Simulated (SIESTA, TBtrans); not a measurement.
# Transport through 9 atomic layers of AlP(001), P-terminated, between Fe(100) leads (relaxed at zero bias, lead layers held), part 2 of 3

Aim: how much does the transmission of 9 atomic layers of AlP(001), P-terminated, between Fe(100) leads (relaxed at zero bias, lead layers held) hang on the level of theory, and what does each level cost? The current runs along the third cell vector; the first and last atoms are layers of the leads.

SIESTA 5.4.2 and TBtrans 5.4.2; PBE, numerical atomic orbitals (DZP), PseudoDojo norm-conserving files converted to PSML; other levels are named step by step (the session's first sound run).

So far. Step 2 (Relaxing the channel): The path lists 10 of the run's 14 geometries, picked evenly, with step numbers rebuilt afterwards that can be off by one. From the first geometry to the last the energy changes by -0.651 eV. Step 3 (Bulk run of the lead): SIESTA lists orbital radii in bohr. The longest on the lead's atoms, 6.58 bohr, is 3.48 Å, so two such orbitals overlap up to 6.96 Å; the nearest atoms of layers two apart are 10.11 Å apart.

### Step 4. The junction at zero bias, case PBE, DZP, periodic

This step: PBE, numerical atomic orbitals (DZP), PseudoDojo norm-conserving files converted to PSML; periodic run of the junction (SIESTA 5.4.2).

System of this step: 9 atomic layers of AlP(001), P-terminated, between Fe(100) leads as built, then relaxed. The cell holds 43 atoms: 34 Fe, 5 P and 4 Al. Its edges and angles: a = 4.002 Å, b = 4.002 Å, c = 36.286 Å, α = 90.0°, β = 90.0°, γ = 90.0°. Regions: left electrode layer, 12 atoms (12 Fe); scattering region, 19 atoms (10 Fe, 5 P and 4 Al); right electrode layer, 12 atoms (12 Fe). The structure's axis is c.

The junction runs as a periodic cell, and its Hamiltonian is saved for the transmission.

Contents of DEV.fdf:

```
SystemLabel DEV
NumberOfAtoms 43
NumberOfSpecies 3
%block ChemicalSpeciesLabel
  1 26 Fe
  2 15 P
  3 13 Al
%endblock ChemicalSpeciesLabel
LatticeConstant 1.0 Ang
%block LatticeVectors
  4.002224 0.000000 0.000000
  0.000000 4.002224 0.000000
  0.000000 0.000000 36.285825
%endblock LatticeVectors
AtomicCoordinatesFormat Ang
%block AtomicCoordinatesAndAtomicSpecies
  0.000000 0.000000 0.707500 1
  2.001112 2.001112 0.707500 1
  2.001112 0.000000 2.122500 1
  0.000000 2.001112 2.122500 1
  0.000000 0.000000 3.537500 1
  2.001112 2.001112 3.537500 1
  2.001112 0.000000 4.952500 1
  0.000000 2.001112 4.952500 1
  0.000000 0.000000 6.367500 1
  2.001112 2.001112 6.367500 1
  2.001112 0.000000 7.782500 1
  0.000000 2.001112 7.782500 1
  -0.000000 0.000000 9.231392 1
  2.001112 2.001112 9.237559 1
  2.001112 -0.000000 10.692516 1
  -0.000000 2.001112 10.629944 1
  -0.000000 0.000000 11.771084 2
  2.001112 0.000000 13.304168 3
  2.001112 2.001112 14.671774 2
  -0.000000 2.001112 16.056305 3
  -0.000000 -0.000000 17.435126 2
  2.001112 0.000000 18.814770 3
  2.001112 2.001112 20.199641 2
  -0.000000 2.001112 21.567486 3
  -0.000000 -0.000000 23.097058 2
  2.001112 -0.000000 24.221905 1
  0.000000 2.001112 24.167163 1
  0.000000 0.000000 25.633256 1
  2.001112 2.001112 25.602369 1
  2.001112 0.000000 27.050771 1
  0.000000 2.001112 27.057187 1
  0.000000 0.000000 28.503325 1
  2.001112 2.001112 28.503325 1
  2.001112 0.000000 29.918325 1
  0.000000 2.001112 29.918325 1
  0.000000 0.000000 31.333325 1
  2.001112 2.001112 31.333325 1
  2.001112 0.000000 32.748325 1
  0.000000 2.001112 32.748325 1
  0.000000 0.000000 34.163325 1
  2.001112 2.001112 34.163325 1
  2.001112 0.000000 35.578325 1
  0.000000 2.001112 35.578325 1
%endblock AtomicCoordinatesAndAtomicSpecies
%block DM.InitSpin
  1 2.50
  2 2.50
  3 2.50
  4 2.50
  5 2.50
  6 2.50
  7 2.50
  8 2.50
  9 2.50
  10 2.50
  11 2.50
  12 2.50
  13 2.50
  14 2.50
  15 2.50
  16 2.50
  26 2.50
  27 2.50
  28 2.50
  29 2.50
  30 2.50
  31 2.50
  32 2.50
  33 2.50
  34 2.50
  35 2.50
  36 2.50
  37 2.50
  38 2.50
  39 2.50
  40 2.50
  41 2.50
  42 2.50
  43 2.50
%endblock DM.InitSpin
XC.Functional GGA
XC.Authors PBE
PAO.BasisSize DZP
PAO.EnergyShift 0.01 Ry
PAO.SplitNorm 0.15
Mesh.Cutoff 300 Ry
ElectronicTemperature 300 K
Spin polarized
MaxSCFIterations 200
SCF.MustConverge true
SCF.DM.Tolerance 0.0001
SCF.H.Tolerance 0.001 eV
SCF.Mixer.Method Pulay
SCF.Mixer.Weight 0.05
SCF.Mixer.History 10
WriteMullikenPop 1
%block kgrid.MonkhorstPack
  6 0 0 0.0
  0 6 0 0.0
  0 0 2 0.0
%endblock kgrid.MonkhorstPack
%block TS.Elecs
  Left
  Right
%endblock TS.Elecs
%block TS.Elec.Left
  HS ELEC.TSHS
  DM-init bulk
  chemical-potential Left
  semi-inf-direction -A3
  electrode-position 1
  bulk true
  Eta 0.0001 eV
  Out-of-core true
  tbt.Out-of-core false
%endblock TS.Elec.Left
%block TS.Elec.Right
  HS ELEC.TSHS
  DM-init bulk
  chemical-potential Right
  semi-inf-direction +A3
  electrode-position end -1
  bulk true
  Eta 0.0001 eV
  Out-of-core true
  tbt.Out-of-core false
%endblock TS.Elec.Right
%block TS.ChemPots
  Left
  Right
%endblock TS.ChemPots
%block TS.ChemPot.Left
  mu V/2
  contour.eq
    begin
      C-Left
      T-Left
    end
%endblock TS.ChemPot.Left
%block TS.Contour.C-Left
  part circle
  from -110.0 eV + V/2 to -10 kT + V/2
  points 40
  method g-legendre
%endblock TS.Contour.C-Left
%block TS.Contour.T-Left
  part tail
  from prev to inf
  points 10
  method g-fermi
%endblock TS.Contour.T-Left
%block TS.ChemPot.Right
  mu -V/2
  contour.eq
    begin
      C-Right
      T-Right
    end
%endblock TS.ChemPot.Right
%block TS.Contour.C-Right
  part circle
  from -110.0 eV - V/2 to -10 kT - V/2
  points 40
  method g-legendre
%endblock TS.Contour.C-Right
%block TS.Contour.T-Right
  part tail
  from prev to inf
  points 10
  method g-fermi
%endblock TS.Contour.T-Right
TS.Elecs.Neglect.Principal true
TS.Contours.Eq.Pole 2.5 eV
%block TS.Contours.nEq
  neq
%endblock TS.Contours.nEq
%block TS.Contour.nEq.neq
  part line
  from -|V|/2 - 5 kT to |V|/2 + 5 kT
  delta 0.02 eV
  method mid-rule
%endblock TS.Contour.nEq.neq
Diag.ParallelOverK true
SaveElectrostaticPotential true
DM.UseSaveDM true
SolutionMethod diagon
TS.HS.Save true
```

On the command line:

```bash
> OMP_NUM_THREADS=1 mpirun -n 4 siesta DEV.fdf > periodic.scf0.out
```

What it wrote:

```text
[set-up: chosen lines alone; mixer, timer, moment and ruler lines and repeats of a warning are left out throughout]
                           *  WELCOME TO SIESTA  *
reinit: Reading from file DEV.fdf
reinit: System Label: DEV
Semicore shell(s) with  8 electrons included in the valence for Fe
# WARNING: This information might be incomplete!
siesta: System type = bulk
initatomlists: Number of atoms, orbitals, and projectors:     43   763   774
redata: Spin configuration                          = collinear
redata: Mesh Cutoff                                 =   300.0000 Ry
redata: Max. number of SCF Iter                     =      200
Total number of electrons:   581.000000
siesta: k-grid: Number of k-points = 46
Attempting to read DM from file... Failed...
InitMesh: MESH = 48 x 48 x 384 = 884736
InitMesh: Mesh cutoff (required, used) =   300.000   309.521 Ry
[...]
iscf     Eharris(eV)        E_KS(eV)     FreeEng(eV)     dDmax    Ef(eV) dHmax(eV)
   scf:    1  -116011.950766  -116796.775987  -116796.865444  0.811361 -2.339282 94.045408
   scf:    2    -9980.851111   -82756.039119   -82756.160225  0.889996 -3.862740**********
   scf:    3   -97246.842760  -115195.966564  -115196.071983  0.925240 -2.959123329.991743
   scf:    4  -117114.008783  -116873.097168  -116873.172162  0.373790 -3.045803 92.014759
   scf:    5  -116494.450544  -116830.535688  -116830.608610  0.083921 -3.115871120.067261
   scf:    6  -117081.385162  -117048.598869  -117048.665329  0.080419 -3.214509 35.270977
   scf:    7  -117051.899037  -117077.683266  -117077.763106  0.115433 -3.583580 30.448586
   scf:    8  -117038.797099  -117076.780914  -117076.866887  0.121835 -3.889930 35.432434
   scf:    9  -117120.496617  -117103.922524  -117104.006998  0.065133 -4.269563 24.684055
   scf:   10  -117124.927416  -117122.401930  -117122.488623  0.056045 -4.412451  6.042542
   scf:   11  -117121.148515  -117123.099326  -117123.189158  0.023245 -4.482077  6.571060
   scf:   12  -117120.050027  -117123.794986  -117123.886169  0.027293 -4.465685  6.422042
[... 40 further cycles ...]
   scf:   53  -117125.218177  -117125.218073  -117125.303544  0.000419 -4.496520  0.013135
   scf:   54  -117125.218289  -117125.218181  -117125.303554  0.000629 -4.496603  0.010801
   scf:   55  -117125.218322  -117125.218253  -117125.303560  0.000372 -4.496644  0.007786
   scf:   56  -117125.218402  -117125.218326  -117125.303564  0.000419 -4.496691  0.003167
   scf:   57  -117125.218467  -117125.218395  -117125.303568  0.000378 -4.496735  0.003854
   scf:   58  -117125.218506  -117125.218449  -117125.303568  0.000329 -4.496751  0.003995
   scf:   59  -117125.218569  -117125.218509  -117125.303573  0.000256 -4.496795  0.004764
   scf:   60  -117125.218455  -117125.218480  -117125.303579  0.000371 -4.496793  0.003998
   scf:   61  -117125.218559  -117125.218519  -117125.303580  0.000229 -4.496812  0.001768
   scf:   62  -117125.218403  -117125.218458  -117125.303583  0.000476 -4.496785  0.001692
   scf:   63  -117125.218393  -117125.218424  -117125.303584  0.000384 -4.496759  0.001165
   scf:   64  -117125.218423  -117125.218424  -117125.303585  0.000055 -4.496757  0.000961
SCF Convergence by DM+H criterion
max |DM_out - DM_in|         :     0.0000549083
max |H_out - H_in|      (eV) :     0.0009609045
SCF cycle converged after 64 iterations
[...]
siesta: E_KS(eV) =          -117125.2184
[...]
Max    0.242364    constrained
[...]
[... cut ...]
[...]
siesta: Final energy (eV):
siesta:  Band Struct. =  -20079.743981
siesta:       Kinetic =   53749.301991
siesta:       Hartree =  458680.089033
siesta:         Edftu =       0.000000
siesta:       Eso     =       0.000000
siesta:    Ext. field =       0.000000
siesta:         Exch. =  -15916.190973
siesta:         Corr. =    -938.049895
siesta:     Bulk bias =       0.000000
siesta:   Exch.-corr. =  -16854.240869
siesta:  Ion-electron = -974245.212655
siesta:       Ion-ion =  361544.844077
siesta:       Ekinion =       0.000000
siesta: D3 dispersion =       0.000000
siesta:         Total = -117125.218424
siesta:         Fermi =      -4.496757
[...]
WARNING: BASIS_ENTHALPY and BASIS_HARRIS_ENTHALPY files are deprecated. They will be removed in future releases.
[...]
Job completed
Job completed
```

Wall time 36 min (4 MPI ranks of Arm Neoverse V2, shared host); peak memory 1.9 GiB.

Numbers from this step:

| Quantity | Value |
| --- | --- |
| free energy | -117125.3036 eV |
| Fermi energy | -4.497 eV |
| orbitals | 763 |

Mulliken moment by element, in μB:

```csv
element,atoms,mean,spread (r.m.s.),least,largest
Fe,34,2.22,0.15,1.64,2.40
P,5,-0.04,0.05,-0.10,0.00
Al,4,-0.02,0.02,-0.04,-0.01
```

The atoms farthest from the mean of their element:

```csv
atom,"x, y, z (Å)",Mulliken moment (μB)
Fe27,"0.00, 2.00, 24.17",1.64
Fe15,"2.00, 0.00, 10.69",1.72
Fe30,"2.00, 0.00, 27.05",2.40
Fe13,"0.00, 0.00, 9.23",2.39
Fe28,"0.00, 0.00, 25.63",2.38
Fe31,"0.00, 2.00, 27.06",2.37
Fe12,"0.00, 2.00, 7.78",2.37
Fe14,"2.00, 2.00, 9.24",2.36
```

This run is periodic; the leads' self-energies come in only at the next step.

### Step 5. T(E) at 0 V, case PBE, DZP, periodic

This step: PBE, numerical atomic orbitals (DZP), PseudoDojo norm-conserving files converted to PSML; Hamiltonian of the periodic cell between leads' self-energies (TBtrans 5.4.2).

T(E) comes from the Green function of the saved Hamiltonian with both leads attached, energy by energy.

Contents of TBT.fdf:

```
TS.Voltage 0 eV
TBT.HS DEV.TSHS
%block TBT.k
  12 0 0 0.0
  0 12 0 0.0
  0 0 1 0.0
%endblock TBT.k
%block TBT.Contour.line
  from -1.02 eV to 1.02 eV
  delta 0.04 eV
  method mid-rule
%endblock TBT.Contour.line
TBT.T.Bulk true
TBT.DOS.Gf true
TBT.T.Eig 0
TBT.Elecs.Eta 0.0001 eV
%include DEV.fdf
```

On the command line:

```bash
> OMP_NUM_THREADS=1 mpirun -n 4 tbtrans TBT.fdf > periodic.tbt0.out
```

What it wrote:

```text
[set-up: chosen lines alone; mixer, timer, moment and ruler lines and repeats of a warning are left out throughout]
                           *  WELCOME TO TBtrans  *
reinit: Reading from file TBT.fdf
reinit: System Label: DEV
tbt: Number of transport k-points = 74
tbt: Electronic temperature (reference)             =  300.0000 K
tbt: No applied bias
tbt:           >> Electrodes <<
tbt: >> Left
tbt:   Chemical shift                               =    0.000000 eV
tbt:   Electronic temperature                       =  300.000000 K
tbt:   Electrode self-energy imaginary Eta          =  0.1000E-03 eV
tbt: >> Right
tbt:   Chemical shift                               =    0.000000 eV
tbt:   Electronic temperature                       =  300.000000 K
tbt:   Electrode self-energy imaginary Eta          =  0.1000E-03 eV
ts:              >> TBtrans contour <<
 Left principal cell is perfect!
 Right principal cell is perfect!
Region (19): [A]-device
  [ 13 -- 31 ]
  [ 1 -- 12 ]
  [ 13 -- 18 ]
  [ 32 -- 43 ]
  [ 24 -- 31 ]
Region (3): [TRI] device region
tbt: [memory] sum of electrode and sparse: 21.383 MB
tbt: Estimated file size of DEV.TBT_UP.nc: 11.038 MB
[...]
Currents (ensure entire Fermi function window):
Left -> Right, V [V] / I [A]:  0.00000     V /  0.00000     A
Left -> Right, V [V] / P [W]:  0.00000     V /  0.00000     W
[...]
tbt: Estimated file size of DEV.TBT_DN.nc: 11.038 MB
[...]
Currents (ensure entire Fermi function window):
Left -> Right, V [V] / I [A]:  0.00000     V /  0.00000     A
Left -> Right, V [V] / P [W]:  0.00000     V /  0.00000     W
```

The job ended after 30 min (4 MPI ranks; peak memory 0.34 GiB).

This step gave:

| Item | Value |
| --- | --- |
| transmission of spin up | 0.01119 |
| transmission of spin down | 0.009629 |
| open channels, spin up | 4.037 |
| open channels, spin down | 1.735 |
| conductance | 0.01621 G₀ |
| conductance per area | 7.84e12 S/m² |

Each spin. The transmission by energy, zero at the Fermi level:

```csv
energy (eV),up,down
-1.000,0.0212,0.00857
-0.960,0.0252,0.00805
-0.920,0.0220,0.0155
-0.800,0.0115,0.0218
-0.720,0.00988,0.0163
-0.600,0.00648,0.0151
-0.520,0.00548,0.0132
-0.440,0.00697,0.0116
-0.320,0.00601,0.0146
-0.240,0.00943,0.0420
-0.160,0.0107,0.0204
-0.040,0.00992,0.0347
0.000,0.0112,0.00963
0.040,0.0165,0.00754
0.160,0.00843,0.0333
0.240,0.0187,0.0120
0.320,0.0390,0.00150
0.440,0.00904,0.00421
0.520,0.00829,0.00498
0.600,0.00967,0.0308
0.720,0.0197,0.0224
0.760,0.0301,0.0251
0.800,0.0243,0.0262
0.920,0.0288,0.0241
1.000,0.0385,0.0291
```

At the mean Fermi level; k in fractions of b1, b2. Transmission by k, spin up, the first 40 of 74 rows:

```csv
k1,k2,weight,t
-0.4167,0,0.01389,0.004008
-0.3333,0,0.01389,0.00598
-0.25,0,0.01389,0.01081
-0.1667,0,0.01389,0.006806
-0.08333,0,0.01389,0.03158
0,0,0.006944,0.09391
0.5,0,0.006944,0.003893
-0.4167,0.08333,0.01389,0.002217
-0.3333,0.08333,0.01389,0.002746
-0.25,0.08333,0.01389,0.006106
-0.1667,0.08333,0.01389,0.003823
-0.08333,0.08333,0.01389,0.01199
0,0.08333,0.01389,0.03144
0.08333,0.08333,0.01389,0.01199
0.1667,0.08333,0.01389,0.003823
0.25,0.08333,0.01389,0.006106
0.3333,0.08333,0.01389,0.002746
0.4167,0.08333,0.01389,0.002217
0.5,0.08333,0.01389,0.001655
-0.4167,0.1667,0.01389,0.004055
-0.3333,0.1667,0.01389,0.009499
-0.25,0.1667,0.01389,0.006753
-0.1667,0.1667,0.01389,0.00957
-0.08333,0.1667,0.01389,0.004154
0,0.1667,0.01389,0.007269
0.08333,0.1667,0.01389,0.004154
0.1667,0.1667,0.01389,0.00957
0.25,0.1667,0.01389,0.006753
0.3333,0.1667,0.01389,0.009499
0.4167,0.1667,0.01389,0.004055
0.5,0.1667,0.01389,2.15e-4
-0.4167,0.25,0.01389,0.001593
-0.3333,0.25,0.01389,0.02358
-0.25,0.25,0.01389,0.06122
-0.1667,0.25,0.01389,0.004733
-0.08333,0.25,0.01389,0.006486
0,0.25,0.01389,0.01115
0.08333,0.25,0.01389,0.006486
0.1667,0.25,0.01389,0.004733
0.25,0.25,0.01389,0.06122
```

Mulliken DOS an atom, spin up over height of the atomic layer and energy from the Fermi level.

Values in states/eV, 22 rows by 14 columns, each cell a mean:
```
1.07 0.23 0.14 0.09 0.04 0.06 0.03 0.06 0.04 0.09 0.12 0.20 0.84 1.51
1.08 0.25 0.14 0.09 0.04 0.04 0.02 0.04 0.04 0.08 0.14 0.23 1.11 1.89
1.08 0.25 0.13 0.08 0.03 0.03 0.01 0.03 0.04 0.09 0.16 0.28 0.68 1.14
2.19 0.18 0.11 0.07 0.03 0.02 0.01 0.02 0.03 0.07 0.09 0.19 0.40 0.70
1.55 0.29 0.18 0.08 0.03 0.02 0.01 0.02 0.03 0.08 0.17 0.28 0.36 0.67
1.08 0.27 0.17 0.07 0.03 0.02 0.01 0.02 0.03 0.08 0.19 0.31 0.31 0.68
1.14 0.24 0.12 0.07 0.03 0.02 0.01 0.02 0.03 0.10 0.15 0.31 0.31 0.81
1.48 0.39 0.18 0.15 0.03 0.02 0.01 0.02 0.03 0.16 0.16 0.40 0.35 0.94
1.47 0.35 0.14 0.09 0.02 0.01 0.01 0.01 0.02 0.08 0.12 0.30 0.37 0.74
1.33 0.43 0.14 0.08 0.03 0.02 0.01 0.02 0.03 0.11 0.28 0.67 0.49 0.91
1.26 0.52 0.15 0.09 0.03 0.02 0.01 0.02 0.03 0.09 0.14 0.52 0.72 1.30
1.35 0.58 0.15 0.10 0.03 0.01 0.01 0.02 0.03 0.10 0.15 0.60 0.81 1.47
1.44 0.63 0.14 0.10 0.03 0.01 0.01 0.01 0.03 0.10 0.13 0.65 0.78 1.65
1.52 0.72 0.14 0.10 0.03 0.01 0.01 0.01 0.02 0.09 0.13 0.73 0.89 1.21
1.73 0.79 0.14 0.09 0.02 0.01 0.01 0.01 0.02 0.07 0.13 0.81 1.00 1.42
2.41 0.83 0.13 0.08 0.02 0.01 0.01 0.01 0.02 0.07 0.13 0.89 1.11 1.72
1.55 0.83 0.12 0.07 0.02 0.01 0.01 0.01 0.02 0.07 0.13 0.89 1.27 1.79
1.65 0.92 0.13 0.07 0.02 0.01 0.01 0.01 0.02 0.07 0.14 1.02 1.42 2.28
2.54 1.18 0.16 0.08 0.03 0.02 0.01 0.01 0.03 0.07 0.15 1.22 1.49 1.97
2.08 1.32 0.17 0.08 0.03 0.02 0.01 0.02 0.03 0.08 0.17 1.28 1.57 2.04
2.65 1.46 0.19 0.09 0.04 0.02 0.02 0.02 0.04 0.09 0.19 1.43 2.14 2.90
2.68 1.48 0.19 0.09 0.04 0.02 0.02 0.02 0.04 0.10 0.19 1.37 2.58 3.25
```
Columns: height of the atomic layer (Å) from 9.23 to 27.1 (not evenly spaced); rows upwards: energy from the Fermi level (eV) from -1 to 1.

At the mean Fermi level; k in fractions of b1, b2. Transmission by k, spin down, the first 40 of 74 rows:

```csv
k1,k2,weight,t
-0.4167,0,0.01389,0.006931
-0.3333,0,0.01389,0.0189
-0.25,0,0.01389,0.05599
-0.1667,0,0.01389,0.002379
-0.08333,0,0.01389,0.003812
0,0,0.006944,0.003849
0.5,0,0.006944,0.03725
-0.4167,0.08333,0.01389,0.001306
-0.3333,0.08333,0.01389,0.009854
-0.25,0.08333,0.01389,0.003843
-0.1667,0.08333,0.01389,0.006586
-0.08333,0.08333,0.01389,0.00249
0,0.08333,0.01389,0.002713
0.08333,0.08333,0.01389,0.00249
0.1667,0.08333,0.01389,0.006586
0.25,0.08333,0.01389,0.003843
0.3333,0.08333,0.01389,0.009854
0.4167,0.08333,0.01389,0.001306
0.5,0.08333,0.01389,0.02017
-0.4167,0.1667,0.01389,1.44e-5
-0.3333,0.1667,0.01389,4.96e-4
-0.25,0.1667,0.01389,0.04191
-0.1667,0.1667,0.01389,0.0235
-0.08333,0.1667,0.01389,0.00688
0,0.1667,0.01389,0.002483
0.08333,0.1667,0.01389,0.00688
0.1667,0.1667,0.01389,0.0235
0.25,0.1667,0.01389,0.04191
0.3333,0.1667,0.01389,4.96e-4
0.4167,0.1667,0.01389,1.44e-5
0.5,0.1667,0.01389,0.004896
-0.4167,0.25,0.01389,2.93e-7
-0.3333,0.25,0.01389,6.11e-7
-0.25,0.25,0.01389,0.001642
-0.1667,0.25,0.01389,0.007211
-0.08333,0.25,0.01389,0.006555
0,0.25,0.01389,0.06687
0.08333,0.25,0.01389,0.006555
0.1667,0.25,0.01389,0.007211
0.25,0.25,0.01389,0.001642
```

Mulliken DOS an atom, spin down over height of the atomic layer and energy from the Fermi level.

log10 of the mean of each cell in states/eV. Values, 12 rows by 14 columns:
```
 0.4 -0.1 -0.9 -1.0 -1.4 -1.4 -1.7 -1.4 -1.4 -1.0 -1.0 -0.2  0.1  0.3
-0.2 -0.3 -0.9 -0.9 -1.3 -1.6 -1.9 -1.6 -1.3 -0.9 -1.0 -0.3 -0.3  0.0
-0.2 -0.2 -0.7 -0.7 -1.2 -1.6 -2.0 -1.7 -1.3 -0.9 -0.8 -0.2 -0.3 -0.1
-0.5 -0.3 -0.9 -1.0 -1.7 -2.0 -2.3 -1.9 -1.7 -1.0 -0.9 -0.3  0.1  0.6
-0.5 -0.2 -0.7 -0.7 -1.6 -1.7 -2.1 -1.7 -1.6 -0.6 -0.7 -0.2 -0.4  0.0
-0.4 -0.2 -0.8 -0.8 -1.6 -1.7 -2.0 -1.7 -1.6 -0.8 -0.8 -0.2 -0.6 -0.1
 0.5  0.9  0.0 -0.2 -0.9 -1.2 -1.4 -1.3 -1.2 -0.5 -0.4  0.4 -0.1  0.1
 0.4  0.0 -0.8 -0.8 -1.5 -1.8 -1.9 -1.8 -1.5 -0.8 -0.8  0.0 -0.1  0.2
 0.6 -0.1 -0.9 -1.0 -1.6 -1.9 -1.9 -1.9 -1.7 -1.0 -1.0 -0.1  0.3  0.5
 0.3 -0.1 -0.9 -1.0 -1.6 -1.8 -1.9 -1.8 -1.6 -1.0 -1.0 -0.1  0.1  0.3
 0.3 -0.1 -0.9 -1.0 -1.5 -1.8 -1.8 -1.7 -1.5 -1.0 -0.9 -0.1  0.2  0.4
 0.3 -0.1 -0.9 -1.1 -1.5 -1.8 -1.8 -1.8 -1.6 -1.1 -0.9 -0.1  0.1  0.3
```
Columns: height of the atomic layer (Å) from 9.23 to 27.1 (not evenly spaced); rows upwards: energy from the Fermi level (eV) from -1 to 1.

Each spin. Table of open channels of the lead by energy, zero at the Fermi level:

```csv
energy (eV),up,down
-1.000,5.36,4.30
-0.920,5.60,5.11
-0.880,5.33,5.26
-0.800,5.14,5.37
-0.720,4.79,5.26
-0.640,4.62,4.96
-0.600,4.65,4.98
-0.520,4.62,4.15
-0.440,4.48,4.02
-0.360,4.62,3.49
-0.320,4.40,3.27
-0.240,4.23,2.40
-0.160,4.06,2.04
-0.120,4.20,1.93
-0.040,4.15,1.73
0.000,4.04,1.73
0.040,3.92,1.73
0.120,3.10,1.73
0.160,2.96,1.68
0.240,2.46,1.57
0.320,2.08,1.40
0.360,2.01,1.57
0.440,1.98,1.79
0.520,2.08,1.91
0.600,2.13,1.83
0.640,2.13,2.00
0.720,2.19,2.19
0.800,2.19,2.52
0.880,2.27,3.16
0.920,2.27,3.36
1.000,2.27,3.75
```

Each spin; device region. Table of density of states by energy, zero at the Fermi level; read off at these points; values in states/eV:

```csv
energy (eV),up,down
-1.000,25.3,13.4
-0.920,23.8,15.2
-0.880,22.4,17.7
-0.800,17.4,16.5
-0.720,15.3,14.6
-0.680,19.8,14.9
-0.640,16.3,16.4
-0.600,15.0,13.8
-0.520,13.1,12.1
-0.440,15.9,10.7
-0.360,13.0,54.0
-0.320,11.6,25.3
-0.240,10.7,11.6
-0.160,10.5,13.1
-0.120,11.3,104
-0.040,10.2,9.76
0.000,10.2,6.00
0.040,9.24,5.56
0.120,7.81,6.17
0.160,9.15,6.22
0.240,7.02,6.78
0.320,8.43,7.20
0.360,7.82,10.6
0.440,5.34,11.6
0.520,5.32,6.04
0.600,6.22,5.69
0.640,6.48,7.88
0.680,8.91,6.96
0.720,7.02,6.28
0.800,6.95,7.07
0.880,9.96,12.9
0.920,11.0,12.6
1.000,7.36,22.3
```

The conductance is 0.0162 G0. That is a thermal mean; T at the Fermi level itself gives 0.0104 G0, and T(E) is not smooth near it. The layers next to the electrodes carry up to 2.6 times the density of states of their neighbours, as a mean over the energy window, which a clean join to the bulk electrodes would not give, so these densities of states aren't the junction's own. In two junctions of this kind that were run again with their own Hamiltonian in the electrode layers, the excess vanished and the conductance moved by 4 and 5 % (one of them with a smaller broadening too); single k-points can move more. By hand: With G0 = 2e²/h = 77.48 µS, G = 0.0162 × 77.48 µS = 1.26 µS, a resistance of 796 kΩ a cell. Per area that is a resistance of 0.128 Ω µm². The largest transmission for spin up lies at k = (0.50, 0.50), 0.10. The largest transmission for spin down lies at k = (0.00, 0.25), 0.067.

(Part 2 of 3 ends here.)

[Logs are printed without paths, hosts, clocks, repeated set-up lines and the standing remarks that a program may print on its own settings, such as how far it seeks lower states.]

[Hosts, paths, dates, database ids (printed as entryN), source tags and the programs' standing remarks are cut or masked in the printed files.]

[The hand estimate by Mott's formula is printed only where it lies within 25 % of the full integral.]
